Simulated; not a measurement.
Records of electronic-structure calculations.

### CaV2Cd2: relaxing a made-up structure

It takes space group P-3m1 (No. 164, trigonal). Conventional cell: a = 5.013 Å, b = 5.013 Å, c = 5.586 Å, α = 90.00°, β = 90.00°, γ = 120.00°. Nearest to Cd lie 5 V at 2.77 to 3.06 Å. Nearest to V lie 5 Cd at 2.77 to 3.06 Å and 3 Ca at 3.03 Å. Nearest to Ca lie 6 V at 3.03 Å. Farther neighbours are not listed.

```
method               : DFT, PBE, plane-wave PAW, files of the set soft_1, scalar-relativistic, ferromagnetic start, cell and ions relaxed at zero pressure; PAW set soft_1 (and 1 further level or step)
program              : unnamed code
settings of one run  : cutoff 420 eV, 7×7×4 k-mesh, Fermi-Dirac occupations, smearing width 0.05 eV, collinear spin, PAW set soft 1, starting moments 0 0 2 2 0 μB
cost                 : 2 runs, 79 s in all on 4 threads of Arm Neoverse V2, shared host (the runs of this entry)
notes                : In doubt: warnings of the run leave room for a lower electronic state, so energies may not be the lowest and differences between runs may mislead. The run is spin-polarised, with a total moment of 6.75 μB a cell (absolute 6.88). The program’s warnings: other magnetic order. Bands cross the Fermi level, so it is a metal or semimetal at this level. The program estimates, without running it, that another magnetic order lies lower than the one relaxed here.
space group, relaxed : P-3m1
conventional cell    : a = 5.013, b = 5.013, c = 5.586 Å; α = 90.0°, β = 90.0°, γ = 120.0°
volume per atom      : 24.31 Å³ (guess 22.01)
total moment         : 6.75 μB in the cell of 5 atoms
```

CaV2Cd2 relaxes to P-3m1 with a = 5.013, b = 5.013 and c = 5.586 Å. The guessed volume was 9 % too small.

[Logs are printed without paths, hosts, clocks, repeated set-up lines and the standing remarks that a program may print on its own settings, such as how far it seeks lower states.]

[Hosts, paths, dates, database ids (printed as entryN), source tags and the programs' standing remarks are cut or masked in the printed files.]
